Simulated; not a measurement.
# What other settings do to the phonons of SrO (model cell, started as zinc blende), part 2 of 2

Aim: a phonon run on SrO (model cell, started as zinc blende) at the usual settings, then tests of other inputs against it.

DFT PBEsol, scalar-relativistic, plane waves, PAW; PAW set soft_1.

So far, highest frequency on the path or at a solved wavevector (cm⁻¹): step 3 (response at finite wavevector) 468.

The structure was built from a prototype and need not be the compound's stable phase.

### 4. Test: a smaller cell

The change under test: a smaller cell. A smaller cell should stiffen most modes. Against the base run the input also has a 2×2×2 q mesh, its own field response in place of the typed tensors and a cap on SCF iterations.

input.yaml reads:

```yaml
crystal:
  lattice:
    - [0.0, 2.631030831, 2.631030831]
    - [2.631030831, 0.0, 2.631030831]
    - [2.631030831, 2.631030831, 0.0]
  atoms:
    - { symbol: Sr, position: [0.0, 0.0, 0.0] }
    - { symbol: O, position: [0.25, 0.25, 0.25] }
kpoints:
  mp_grid: { grid: [8, 8, 8] }
hamiltonian:
  xc: pbesol
  pseudopotentials: { kind: paw, paw: { folder: soft_1 }, xc_functional: pbe }
scf:
  occupations: { method: fixed }
  max_iter: 50
output:
  eigenvalues: true
phonons:
  method: dfpt
  dielectric: true
  rigid_motions: translations
  qmesh: [2, 2, 2]
  temperatures: { t_max: 1000, t_step: 50 }
  qpath:
    path:
      - [[0.0, 0.0, 0.0], [-0.5, -0.5, 0.0], [-0.375, -0.375, 0.25]]
      - [[-0.375, 0.0, 0.375], [0.0, 0.0, 0.0], [0.0, 0.0, 0.5], [-0.5, -0.25, 0.25], [-0.5, -0.5, 0.0]]
    npoints: 10
```

Command:

```sh
$ dft run input.yaml --threads 4 --pin off --max-ram 10240MiB --backend cpu --events-out ev --progress --plain --runs-dir out
```

Numbers of over 12 decimals in the logs are rounded to 6 here.

The log of the run:

```text
[...]
Crystal: 2 atoms, lattice volume = 36.426 Å³
Basis set: ecut = 420 eV, 725 PW (Γ), exchange–correlation on 50×50×50 points (8 copies of the dense FFT grid, shifted against one another)
Bands: 12, of which v1, the nominal top of the filled ones, is band 8 counted from 1 (7 counted from 0)
Symmetry: 24 space group operations
k-points: 95 of 512 (irreducible under 4 space group operations, time reversal used)
[...]
SCF iter   1: F=—  HF=-4055.954506 eV  |F-HF|=—  |Δ(HF+E_count)|=         —  Δρ=6.48e-2  dr2=1.53e0  ethr=3.10e-3  ⟨swp⟩=6.8  Hψ=7639  notcnv=0  defer=145
[...]
SCF iter   9: F=-4055.540924 eV  HF=-4055.540924 eV  |F-HF|=7.73e-12  |Δ(HF+E_count)|=   1.24e-9  Δρ=1.92e-7  dr2=1.65e-11  ethr=1.00e-12  ⟨swp⟩=9.9  Hψ=9935  notcnv=0
SCF 1 converged in 9 iterations: F = -4055.540924 eV  dr2 = 1.65e-11
[...]
SCF converged after 9 iterations
Free energy (F): -4055.540924 eV
[...]
Internal energy: -4055.540924 eV  (E = F + TS)
E sigma→0 (E₀):  -4055.540924 eV
Fermi energy:    6.859733 eV
[...]
--- Band table (eV; the first three rows and the last of 95) ---
  k-point 0: bands = [... 4 lower, -6.4883, 5.5327, 5.5327, 5.5327, 9.6677, 15.5500, 15.5500, 17.1928]
  k-point 1: bands = [... 4 lower, -6.1984, 5.4648, 5.6120, 5.6120, 10.2471, 15.1359, 15.1359, 16.7721]
  k-point 2: bands = [... 4 lower, -5.7809, 5.5454, 5.7897, 5.7897, 11.4084, 14.7812, 14.7812, 15.9989]
  k-point 94: bands = [... 4 lower, -4.7312, 5.9103, 5.9532, 6.8370, 11.6537, 12.7376, 16.2043, 17.5959]
[...]
ASR residual: 1.459e-4 → 0.000e0 eV/Å²; symmetrization residual: 9.647e-7 eV/Å²
  ASR residual per site (eV/Å²): 1.46e-4 6.77e-5
  Γ frequencies (cm⁻¹): 0.00 0.00 0.00 422.68 422.68 422.68
  ε∞ (high-frequency dielectric tensor):
        3.582826     0.000000     0.000000
       -0.000000     3.582826    -0.000000
        0.000000    -0.000000     3.582826
  ε⁰ (static dielectric tensor: ions relaxed, cell fixed):
        6.294578     0.000000    -0.000000
       -0.000000     6.294578     0.000000
       -0.000000     0.000000     6.294578
  ε⁰ − ε∞ (ionic part):
        2.711752     0.000000    -0.000000
        0.000000     2.711752     0.000000
       -0.000000     0.000000     2.711752
[...]
Born effective charges Z* (e; rows j = field, columns β = displacement):
    site 0:
         2.20274   -0.00000   -0.00000
         0.00000    2.20274    0.00000
        -0.00000   -0.00000    2.20274
    site 1:
        -2.20274    0.00000    0.00000
        -0.00000   -2.20274   -0.00000
         0.00000    0.00000   -2.20274
  Z* charge neutrality: 3.754e-5 e pre-enforcement
[...]
optical modes at Γ without the LO–TO term, one row a degenerate level:
      ω (cm⁻¹)  modes    IR ((D/Å)²/amu)
        422.68      3            24.8229
  optical modes at Γ + LO–TO along q̂ = [1.0000, 0.0000, 0.0000]:
      ω (cm⁻¹)  modes    IR ((D/Å)²/amu)
        422.68      2            16.5486
        560.26      1             8.2743
  optical modes at Γ + LO–TO along q̂ = [0.0000, 1.0000, 0.0000]:
      ω (cm⁻¹)  modes    IR ((D/Å)²/amu)
        422.68      2            16.5486
        560.26      1             8.2743
  optical modes at Γ + LO–TO along q̂ = [0.0000, 0.0000, 1.0000]:
      ω (cm⁻¹)  modes    IR ((D/Å)²/amu)
        422.68      2            16.5486
        560.26      1             8.2743
--- Phonons (arbitrary-q DFPT): 3 irreducible q on the 2×2×2 mesh ---
[...]
interpolated dispersion: 63 rows × 6 modes
[...]
zero-point energy: 0.102972 eV/cell   skipped modes (ω ≤ 0): 57, of them read as no rigid motion or as one in doubt: 54 (1.390e-1 modes/cell left out, lowest -19.87 cm⁻¹)   left out of the sums: 2.32e-2 of the cell's modes: C_V's classical limit lies that fraction below 3 k_B per atom; for a crystal, a wire or a layer, F and S can be off by more, and a phonons.interpolated_qmesh denser along its periods is the remedy for the sampling
```

It took 7.5 s on 4 threads of AMD EPYC 9R14 (Zen 4), shared host; peak memory 0.58 GiB.

The run finished. A setting was moved off its sound value on purpose, so it serves as a test and not as the result.

The fault put into the input: a cell 5 % too short on each side.

### 5. Test: SCF threshold 1e-07 eV

The change under test: SCF threshold 1e-07 eV. Left out, the threshold of a response run is 1e-10 eV or tighter, since second derivatives need a tighter ground state than energies do; the typed value is looser. Against the base run the input also has a 2×2×2 q mesh and its own field response in place of the typed tensors.

input.yaml, as its differences from that of step 4:

```diff
@@ -2,5 +2,5 @@
   lattice:
-    - [0.0, 2.631030831, 2.631030831]
-    - [2.631030831, 0.0, 2.631030831]
-    - [2.631030831, 2.631030831, 0.0]
+    - [0.0, 2.7695061379, 2.7695061379]
+    - [2.7695061379, 0.0, 2.7695061379]
+    - [2.7695061379, 2.7695061379, 0.0]
   atoms:
@@ -15,3 +15,3 @@
   occupations: { method: fixed }
-  max_iter: 50
+  convergence: { dr2_threshold: 1.0e-07 }
 output:
```

The log of the run:

```text
[...]
Crystal: 2 atoms, lattice volume = 42.485 Å³
Basis set: ecut = 420 eV, 869 PW (Γ), exchange–correlation on 54×54×54 points (8 copies of the dense FFT grid, shifted against one another)
Bands: 12, of which v1, the nominal top of the filled ones, is band 8 counted from 1 (7 counted from 0)
Symmetry: 24 space group operations
k-points: 95 of 512 (irreducible under 4 space group operations, time reversal used)
[...]
SCF iter   1: F=—  HF=-4056.312471 eV  |F-HF|=—  |Δ(HF+E_count)|=         —  Δρ=7.26e-2  dr2=2.08e0  ethr=3.10e-3  ⟨swp⟩=6.9  Hψ=7543  notcnv=0  defer=141
[...]
SCF iter   8: F=-4055.771473 eV  HF=-4055.771473 eV  |F-HF|=2.31e-9  |Δ(HF+E_count)|=   9.89e-8  Δρ=2.52e-6  dr2=1.46e-9  ethr=4.57e-10  ⟨swp⟩=8.7  Hψ=8732  notcnv=0
SCF 1 converged in 8 iterations: F = -4055.771473 eV  dr2 = 1.46e-9
[...]
SCF converged after 8 iterations
Free energy (F): -4055.771473 eV
[...]
Internal energy: -4055.771473 eV  (E = F + TS)
E sigma→0 (E₀):  -4055.771473 eV
Fermi energy:    5.283151 eV
[...]
--- Band table (eV; the first three rows and the last of 95) ---
  k-point 0: bands = [... 4 lower, -8.5715, 4.3744, 4.3744, 4.3744, 7.7371, 13.4435, 13.4435, 14.7821]
  k-point 1: bands = [... 4 lower, -8.2686, 4.2712, 4.4306, 4.4306, 8.2644, 13.1034, 13.1034, 14.4207]
  k-point 2: bands = [... 4 lower, -7.8705, 4.2363, 4.5571, 4.5571, 9.3485, 12.7941, 12.7941, 13.6977]
  k-point 94: bands = [... 4 lower, -7.0825, 4.5437, 4.5645, 5.2832, 9.8250, 10.9427, 13.9475, 15.0337]
[...]
ASR residual: 6.139e-4 → 0.000e0 eV/Å²; symmetrization residual: 3.918e-8 eV/Å²
  ASR residual per site (eV/Å²): 6.14e-4 5.46e-4
  Γ frequencies (cm⁻¹): 0.00 0.00 0.00 325.85 325.85 325.85
  ε∞ (high-frequency dielectric tensor):
        3.427874     0.000000    -0.000000
       -0.000000     3.427874     0.000000
        0.000000    -0.000000     3.427874
  ε⁰ (static dielectric tensor: ions relaxed, cell fixed):
        7.081479     0.000000    -0.000000
       -0.000000     7.081479     0.000000
       -0.000000     0.000000     7.081479
  ε⁰ − ε∞ (ionic part):
        3.653605     0.000000    -0.000000
        0.000000     3.653605     0.000000
       -0.000000     0.000000     3.653605
[...]
Born effective charges Z* (e; rows j = field, columns β = displacement):
    site 0:
         2.12872    0.00000   -0.00000
        -0.00000    2.12872   -0.00000
        -0.00000   -0.00000    2.12872
    site 1:
        -2.12872   -0.00000    0.00000
         0.00000   -2.12872    0.00000
         0.00000    0.00000   -2.12872
  Z* charge neutrality: 1.460e-3 e pre-enforcement
[...]
optical modes at Γ without the LO–TO term, one row a degenerate level:
      ω (cm⁻¹)  modes    IR ((D/Å)²/amu)
        325.85      3            23.1828
  optical modes at Γ + LO–TO along q̂ = [1.0000, 0.0000, 0.0000]:
      ω (cm⁻¹)  modes    IR ((D/Å)²/amu)
        325.85      2            15.4552
        468.35      1             7.7276
  optical modes at Γ + LO–TO along q̂ = [0.0000, 1.0000, 0.0000]:
      ω (cm⁻¹)  modes    IR ((D/Å)²/amu)
        325.85      2            15.4552
        468.35      1             7.7276
  optical modes at Γ + LO–TO along q̂ = [0.0000, 0.0000, 1.0000]:
      ω (cm⁻¹)  modes    IR ((D/Å)²/amu)
        325.85      2            15.4552
        468.35      1             7.7276
--- Phonons (arbitrary-q DFPT): 3 irreducible q on the 2×2×2 mesh ---
[...]
interpolated dispersion: 63 rows × 6 modes
[...]
```

Wall time 9.2 s (4 threads); peak memory 0.61 GiB; 33 s of CPU time.

Numbers from this step:

```
sum-rule residual before enforcement                       : 6.14e-4 eV/Å²
miss of the charge sum rule                                : 0.001460 e
mean frequency                                             : 233.9 cm⁻¹
Debye temperature (second moment)                          : 490 K
logarithmic mean frequency                                 : 195.2 cm⁻¹
lowest mode on the q mesh (acoustic modes at Γ apart)      : 61.26 cm⁻¹
zero-point energy per atom                                 : 43.5 meV
heat capacity at 300 K                                     : 22.02 J/(mol atoms K)
vibrational entropy at 300 K                               : 28.16 J/(mol atoms K)
edges of the widest gap between branches, on path and mesh : 207.8, 297.9 cm⁻¹
```

Frequencies (cm⁻¹) solved at each irreducible wavevector; negative means imaginary. Frequencies by wavevector, by row:

```csv
q in reciprocal lattice units,star,mode 1,mode 2,mode 3,mode 4,mode 5,mode 6
0 0 0,1,0,0,0,325.9,325.9,325.9
0 0 -0.5,4,61.3,61.3,207.8,312.5,312.5,407.9
0 -0.5 -0.5,3,113.2,113.2,201.1,297.9,297.9,419.5
```

Without the LO-TO term. Patterns of degenerate modes are one choice out of their space. Modes at Γ, with each element's share of the kinetic energy:

```csv
mode,frequency (cm⁻¹),symmetry,Sr %,O %
1,0.0,acoustic,85,15
2,0.0,acoustic,85,15
3,0.0,acoustic,85,15
4,325.9,T2,15,85
5,325.9,T2,15,85
6,325.9,T2,15,85
```

With SCF threshold 1e-07 eV the modes at Γ move by less than 0.1 cm⁻¹.

### 6. Test: cold smearing 0.2 eV

The change under test: cold smearing 0.2 eV. Smearing changes how the states near the Fermi level or the gap screen a displacement. Against the base run the input also has a 2×2×2 q mesh and no typed dielectric and Born tensors.

input.yaml, as its differences from that of step 5:

```diff
@@ -14,4 +14,3 @@
 scf:
-  occupations: { method: fixed }
-  convergence: { dr2_threshold: 1.0e-07 }
+  occupations: { method: cold, width: 0.2 }
 output:
@@ -20,4 +19,2 @@
   method: dfpt
-  dielectric: true
-  rigid_motions: translations
   qmesh: [2, 2, 2]
```

The log of the run:

```text
[...]
Crystal: 2 atoms, lattice volume = 42.485 Å³
Basis set: ecut = 420 eV, 869 PW (Γ), exchange–correlation on 54×54×54 points (8 copies of the dense FFT grid, shifted against one another)
Bands: 12, of which v1, the nominal top of the filled ones, is band 8 counted from 1 (7 counted from 0)
Symmetry: 24 space group operations
k-points: 29 of 512 (time reversal used)
[...]
SCF iter   1: F=—  HF=-4056.311630 eV  |F-HF|=—  |Δ(HF+E_count)|=         —  Δρ=7.22e-2  dr2=2.05e0  ethr=3.10e-3  ⟨swp⟩=8.8  Hψ=2870  notcnv=0
[...]
SCF iter  10: F=-4055.771473 eV  HF=-4055.771473 eV  |F-HF|=0.00e0  |Δ(HF+E_count)|=  6.37e-12  S|Δr|=    0.00e0  Δρ=6.70e-8  dr2=1.53e-12  ethr=1.00e-12  ⟨swp⟩=7.9  Hψ=2112  notcnv=0
SCF 1 converged in 10 iterations: F = -4055.771473 eV  dr2 = 1.53e-12
[...]
iter 1 solved again at ethr=2.04e-6 eV; its pass at ethr=3.10e-3 eV (dr2=3.26e-4 eV) is discarded
SCF iter   1: F=—  HF=-4055.771470 eV  |F-HF|=—  |Δ(HF+E_count)|=         —  Δρ=3.31e-6  dr2=1.50e-9  ethr=2.04e-6  ⟨swp⟩=3.2  Hψ=3895  notcnv=0
eigensolver tolerance schedule: the retry pair's looser diagonalisation over-reported the residual by 217343.21 of it (diagonalisation noise at an unbounded share of the residual, at the tolerance the schedule requests for it); recorded, not acted on — ethr = c·dr2/N_el stays at c = 1.0e-1
[...]
SCF iter   2: F=—  HF=-4055.771473 eV  |F-HF|=—  |Δ(HF+E_count)|=   2.58e-6  S|Δr|=    0.00e0  Δρ=1.98e-6  dr2=7.09e-10  ethr=9.37e-12  ⟨swp⟩=4.0  Hψ=1006  notcnv=0
[...]
SCF iter   8: F=-4055.771473 eV  HF=-4055.771473 eV  |F-HF|=3.18e-12  |Δ(HF+E_count)|=  3.18e-12  S|Δr|=    0.00e0  Δρ=2.20e-7  dr2=6.75e-12  ethr=1.00e-12  ⟨swp⟩=2.1  Hψ=574  notcnv=0
SCF 2 converged in 8 iterations: F = -4055.771473 eV  dr2 = 6.75e-12
k-points: 95 of 512 (irreducible under 4 space group operations, time reversal used)
[...]
SCF iter   6: F=-4055.771473 eV  HF=-4055.771473 eV  |F-HF|=5.50e-11  |Δ(HF+E_count)|=  2.46e-11  Δρ=5.44e-7  dr2=7.35e-11  ethr=1.00e-12  ⟨swp⟩=7.9  Hψ=5533  notcnv=0
SCF 3 converged in 6 iterations: F = -4055.771473 eV  dr2 = 7.35e-11
[...]
SCF converged after 10 iterations
Stability not checked: this state was not tested for a lower state beside it, because cold or Methfessel-Paxton smearing, or corrected tetrahedra, fill the levels in a way that the test cannot read (fill_not_monotonic; see scf.lower_state_search)
Free energy (F): -4055.771473 eV
[...]
Internal energy: -4055.771473 eV  (E = F + TS)
E sigma→0 (E₀):  -4055.771473 eV
Fermi energy:    6.674404 eV
Step filling:    the computed levels leave a gap of 2.4540 eV = 12.3 smearing widths at the electron count; against every level under it full and every level over it empty, smearing changes F+E_penalty+E_count by -3.69e-19 meV and its σ→0 estimate by -2.96e-17 meV
[...]
--- Band table (eV; the first three rows and the last of 29) ---
  k-point 0: bands = [... 4 lower, -8.5714, 4.3744, 4.3744, 4.3744, 7.7372, 13.4436, 13.4436, 14.7821]
  k-point 1: bands = [... 4 lower, -8.2686, 4.2712, 4.4306, 4.4306, 8.2644, 13.1034, 13.1034, 14.4207]
  k-point 2: bands = [... 4 lower, -7.8705, 4.2363, 4.5571, 4.5571, 9.3485, 12.7941, 12.7941, 13.6977]
  k-point 28: bands = [... 4 lower, -7.0825, 4.5437, 4.5645, 5.2831, 9.8251, 10.9428, 13.9475, 15.0337]
[...]
ASR residual: 1.025e-4 → 0.000e0 eV/Å²; symmetrization residual: 8.376e-7 eV/Å²
  ASR residual per site (eV/Å²): 1.03e-4 3.72e-5
  Γ frequencies (cm⁻¹): 0.00 0.00 0.00 325.85 325.85 325.85
  Unit cell's response to a homogeneous field, on a k mesh of 8×8×8: 1 representative field direction (Σ response iterations 7)
  ε∞ (high-frequency dielectric tensor):
        3.427896     0.000000    -0.000000
       -0.000000     3.427896    -0.000000
       -0.000000    -0.000000     3.427896
  ε⁰ (static dielectric tensor): not given — the deck does not say what the cell's rigid motions are, and on a molecule in a box or a wire the rigid rotations would enter the sum over the modes at Γ. For a crystal or a slab, whose only rigid motions are the translations, set phonons.rigid_motions: translations.
  Born effective charges Z* (e; rows j = field, columns β = displacement):
    site 0:
         2.12900   -0.00000   -0.00000
         0.00000    2.12900    0.00000
         0.00000   -0.00000    2.12900
    site 1:
        -2.12900    0.00000    0.00000
        -0.00000   -2.12900   -0.00000
         0.00000    0.00000   -2.12900
  Z* charge neutrality: 3.964e-5 e pre-enforcement
[...]
optical modes at Γ without the LO–TO term, one row a degenerate level:
      ω (cm⁻¹)  modes    IR ((D/Å)²/amu)
        325.85      3            23.1887
  optical modes at Γ + LO–TO along q̂ = [1.0000, 0.0000, 0.0000]:
      ω (cm⁻¹)  modes    IR ((D/Å)²/amu)
        325.85      2            15.4591
        468.38      1             7.7296
  optical modes at Γ + LO–TO along q̂ = [0.0000, 1.0000, 0.0000]:
      ω (cm⁻¹)  modes    IR ((D/Å)²/amu)
        325.85      2            15.4591
        468.38      1             7.7296
  optical modes at Γ + LO–TO along q̂ = [0.0000, 0.0000, 1.0000]:
      ω (cm⁻¹)  modes    IR ((D/Å)²/amu)
        325.85      2            15.4591
        468.38      1             7.7296
--- Phonons (arbitrary-q DFPT): 3 irreducible q on the 2×2×2 mesh ---
[...]
interpolated dispersion: 63 rows × 6 modes
[...]
```

Wall time 8.5 s (4 threads); peak memory 0.6 GiB.

Numbers from this step:

```
sum-rule residual before enforcement : 1.03e-4 eV/Å²
miss of the charge sum rule          : 3.96e-5 e
```

Frequencies (cm⁻¹) solved at each irreducible wavevector; negative means imaginary. Frequencies by wavevector, by row:

| q in reciprocal lattice units | star | mode 1 | mode 2 | mode 3 | mode 4 | mode 5 | mode 6 |
| --- | --- | --- | --- | --- | --- | --- | --- |
| 0 0 0 | 1 | 0 | 0 | 0 | 325.9 | 325.9 | 325.9 |
| 0 0 -0.5 | 4 | 61.3 | 61.3 | 207.8 | 312.5 | 312.5 | 407.9 |
| 0 -0.5 -0.5 | 3 | 113.2 | 113.2 | 201.1 | 297.9 | 297.9 | 419.5 |

Without the LO-TO term. Patterns of degenerate modes are one choice out of their space. The modes at Γ (shares of kinetic energy by element, %):

| mode | frequency (cm⁻¹) | symmetry | Sr % | O % |
| --- | --- | --- | --- | --- |
| 1 | 0.0 | acoustic | 85 | 15 |
| 2 | 0.0 | acoustic | 85 | 15 |
| 3 | 0.0 | acoustic | 85 | 15 |
| 4 | 325.9 | T2 | 15 | 85 |
| 5 | 325.9 | T2 | 15 | 85 |
| 6 | 325.9 | T2 | 15 | 85 |

With cold smearing 0.2 eV the modes at Γ move by less than 0.1 cm⁻¹. The gap is many times the width, so the smearing changes the occupations by next to nothing.

### 7. Results

| Item | Value |
| --- | --- |
| highest optical mode at the zone centre (no LO-TO term), base | 326 cm⁻¹ |
| lowest optical zone-centre mode, base | 326 cm⁻¹ |
| highest optical mode at the zone centre (no LO-TO term), SCF threshold 1e-07 eV | 326 cm⁻¹ |
| lowest optical zone-centre mode, SCF threshold 1e-07 eV | 326 cm⁻¹ |
| highest optical mode at the zone centre (no LO-TO term), cold smearing 0.2 eV | 326 cm⁻¹ |
| lowest optical zone-centre mode, cold smearing 0.2 eV | 326 cm⁻¹ |

**Reading.** Of the tests that ran, the largest move (96.8 cm⁻¹) comes with a smaller cell. With a smaller cell the modes at Γ move by up to 96.8 cm⁻¹, and the result is not to be trusted. With SCF threshold 1e-07 eV the modes at Γ move by less than 0.1 cm⁻¹. With cold smearing 0.2 eV the modes at Γ move by less than 0.1 cm⁻¹. The gap is many times the width, so the smearing changes the occupations by next to nothing. The program warns that the interpolation holds no quadrupole term, so branches close to Γ can be off in this crystal. The PAW files were made for PBE and serve the other functionals too. The starting cell was built on a prototype and not taken from a measurement, so the phase need not exist. These are harmonic frequencies at zero temperature: anharmonic shifts, linewidths and thermal expansion are left out.

[Logs are printed without paths, hosts, clocks, repeated set-up lines and the standing remarks that a program may print on its own settings, such as how far it seeks lower states.]

[Hosts, paths, dates, database ids (printed as entryN), source tags and the programs' standing remarks are cut or masked in the printed files.]
